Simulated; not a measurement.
# Simulated STM of 1T-HgF2, 2 layers, AA, part 3 of 3

Wanted: filled- and empty-state images of 1T-HgF2, 2 layers, AA.

Plane-wave DFT, LDA, built-in PAW (the session's first sound run).

So far. Step 2 (Relaxing the slab): The lattice constant a goes from 2.568 to 3.599 Å.

## Step 3: Band densities for the images (continued)

Level of this step: plane-wave DFT, LDA, built-in PAW; Tersoff-Hamann images.

Band density in the ca plane at fractional y = 0.000, with atoms of Hg within 0.2 Å of it.

Ten steps, logarithmic in the rise over the least value, from '0' (0.0 Å⁻³) to '9' (1.1 Å⁻³), each cell a mean:
```
00000000000000000000258997420136899741000000
00000000000000000000146876310124787531000000
00000000000000000001123432111112343211100000
00000000000000000012222112222222211232110000
00000000000000000012332112332233211233210000
00000000000000000011222222221222222222100000
00000000000000000001125664211113565421000000
00000000000000000000258997410125898731000000
00000000000000000000258997521136899741000000
```
Columns run along c (16.0 Å, from fractional 0.04 to 0.75 of the cell), rows up along a (3.6 Å). Atoms in or near the plane, at fractional coordinates: Hg at (0.42, 0.00), Hg at (0.58, 0.00).

Over the biases and setpoints the corrugation runs from 0.013 to 0.42 Å.

## Step 4: Varying the input

A run with a changed input: it repeats the earlier run that gave the images with kpoints.mp_grid.grid from [30, 30, 1] to [7, 7, 1]; its output block differs too.

Input file input.yaml:

```yaml
crystal:
  lattice:
    - [3.5990337894, 0.0, 0.0]
    - [-1.7995168947, 3.1168546907, 0.0]
    - [0.0, 0.0, 22.5378002602]
  atoms:
    - { symbol: F, position: [0.6666666667, 0.3333333333, 0.3771441712] }
    - { symbol: Hg, position: [0.0, 0.0, 0.419591992] }
    - { symbol: F, position: [0.3333333333, 0.6666666667, 0.4612049286] }
    - { symbol: F, position: [0.6666666667, 0.3333333333, 0.5387950714] }
    - { symbol: Hg, position: [0.0, 0.0, 0.580408008] }
    - { symbol: F, position: [0.3333333333, 0.6666666667, 0.6228558288] }
kpoints:
  mp_grid: { grid: [7, 7, 1] }
hamiltonian:
  xc: lda
scf:
  occupations: { method: fermi_dirac, width: 0.05 }
  convergence: { dr2_threshold: 1.0e-09 }
  n_extra_bands: 13
efield:
  axis: 3
  dipole_correction: true
  ramp_position: 0.97
  ramp_width: 0.06
output:
  band_densities: [{ e_range: [-2.0, 0] }, { e_range: [0, 2.0] }]
  write_potential: true
  write_density: true
  volumetric_format: npy
basis:
  ecutwfc: "600 eV"
```

On the command line:

```bash
$ dft run input.yaml --threads 2 --pin off --max-ram 3072MiB --backend cpu --events-out ev --progress --plain --runs-dir out
```

Numbers of over 12 decimals in the logs are rounded to 6 here.

Output:

```text
[...]
Crystal: 6 atoms, lattice volume = 252.822 Å³
Basis set: ecut = 600 eV, 8389 PW (Γ)
Bands: 47, of which v1, the nominal top of the filled ones, is band 34 counted from 1 (33 counted from 0)
Symmetry: 6 space group operations
k-points: 8 of 49 (time reversal used)
[...]
SCF iter   1: F=—  HF=-30216.534751 eV  |F-HF|=—  |Δ(HF+E_count)|=         —  Δρ=1.20e-2  dr2=2.77e-1  ethr=1.77e-3  p=0.000 e·Å  D=1.27e-14 V/Å  ΔV_dip=-0.00 eV  dr2_dipole=4.86e-8  V_vac-E_F(+/−)=7.20/7.20 eV  ⟨swp⟩=8.0  Hψ=1884  notcnv=0  defer=14
[...]
SCF iter  10: F=-30216.457765 eV  HF=-30216.457765 eV  |F-HF|=8.08e-10  |Δ(HF+E_count)|=  8.95e-10  Δρ=6.27e-7  dr2=8.17e-10  ethr=1.47e-12  p=0.000 e·Å  D=7.55e-7 V/Å  ΔV_dip=-0.00 eV  dr2_dipole=2.81e-11  V_vac-E_F(+/−)=7.43/7.43 eV  ⟨swp⟩=1.2  Hψ=937  notcnv=0
SCF 1 converged in 10 iterations: F = -30216.457765 eV  dr2 = 8.17e-10
[...]
SCF converged after 10 iterations
Free energy (F): -30216.457765 eV
[...]
Internal energy: -30216.457764 eV  (E = F + TS)
E sigma→0 (E₀):  -30216.457765 eV
Entropy (-TS):   -0.000001 eV (-0.000 meV/atom)
Fermi energy:    -2.352452 eV
Dipole field:    D = -0.000006 V/Å  (p = -0.000008 e·Å, saw-weighted, corrected)
Work function:   Φ+ = 7.4294 eV   Φ− = 7.4293 eV
[...]
--- Band table (eV; the first three rows and the last of 8) ---
  k-point 0: bands = [... 30 lower, -3.1157, -3.1157, -2.9535, -2.9535, -1.8151, -0.5683, 2.9719, 4.3542, ... 9 higher]
  k-point 1: bands = [... 30 lower, -3.3818, -3.3397, -3.2141, -3.0338, -1.1893, -0.1940, 3.3354, 4.6582, ... 9 higher]
  k-point 2: bands = [... 30 lower, -4.0774, -3.6847, -3.3357, -3.1486, 0.1347, 0.7277, 4.1408, 5.4247, ... 9 higher]
  k-point 7: bands = [... 30 lower, -4.0376, -3.9680, -3.7658, -3.5214, 1.6192, 2.0221, 5.4402, 6.1638, ... 9 higher]
--- Band densities, each state counted as filled ---
  window                                       electrons  max residual (eV)  cut levels
  e_range: [-2, 0]                              8.000000             4.3e-6           0
  e_range: [0, 2]                               0.326531             8.5e-5           0
```

It took 20 s on 2 threads of Arm Neoverse N1, shared host; peak memory 0.59 GiB.

```
                                  quantity  this run  earlier run  difference
              decay constant at -2 V (Å⁻¹)     1.677        1.677      6.3e-5
corrugation at -2 V, setpoint from 3 Å (Å)    0.3621       0.3618      3.1e-4
              decay constant at +2 V (Å⁻¹)     1.271        1.256       0.014
corrugation at +2 V, setpoint from 3 Å (Å)   0.08212      0.08554     -0.0034
```

What moves beyond 0.01 in its unit (for the dipole 0.5 % and 5e-5 e·Å, for corrugations under 0.1 Å a tenth of their size): decay constant at +2 V (+0.0145 Å⁻¹).

The change shows in the results, which are not taken further.

## Step 5: What came out

```json
{
 "filled states, sample bias -0.8 V, setpoint the mean density at 3 Å": "corrugation 0.24 Å, highest 0.9 Å off the nearest upper atom (F)",
 "filled states, sample bias -0.8 V, setpoint the mean density at 5 Å": "corrugation 0.039 Å, highest over F",
 "filled states, sample bias -2 V, setpoint the mean density at 3 Å": "corrugation 0.36 Å, highest over F",
 "filled states, sample bias -2 V, setpoint the mean density at 5 Å": "corrugation 0.13 Å, highest over F",
 "filled states, sample bias -3 V, setpoint the mean density at 3 Å": "corrugation 0.42 Å, highest over F",
 "filled states, sample bias -3 V, setpoint the mean density at 5 Å": "corrugation 0.14 Å, highest over F",
 "empty states, sample bias +0.8 V, setpoint the mean density at 3 Å": "corrugation 0.091 Å, highest over F",
 "empty states, sample bias +0.8 V, setpoint the mean density at 5 Å": "corrugation 0.013 Å, highest over F",
 "empty states, sample bias +2 V, setpoint the mean density at 3 Å": "corrugation 0.086 Å, highest over F",
 "empty states, sample bias +2 V, setpoint the mean density at 5 Å": "corrugation 0.015 Å, highest over F",
 "empty states, sample bias +3 V, setpoint the mean density at 3 Å": "corrugation 0.094 Å, highest over F",
 "empty states, sample bias +3 V, setpoint the mean density at 5 Å": "corrugation 0.020 Å, highest over F"
}
```

In words: The bright spots lie over a point to the side of F or, by bias and height, over F in the filled states and over F in the empty states, with corrugations from 0.013 to 0.42 Å. Between 3 and 5 Å the density falls as exp(−2κz) with κ from 1.22 to 1.69 Å⁻¹, so the current drops by a factor of 12 to 29 per ångström. Biases count from the Fermi level of the run, which lies in the gap, so windows that don't reach a band edge give no image. The Tersoff-Hamann model takes an s-wave tip and leaves out forces between tip and sample. Spin-orbit coupling is left out, which matters for the bands of elements this heavy.

[Logs are printed without paths, hosts, clocks, repeated set-up lines and the standing remarks that a program may print on its own settings, such as how far it seeks lower states.]

[Hosts, paths, dates, database ids (printed as entryN), source tags and the programs' standing remarks are cut or masked in the printed files.]
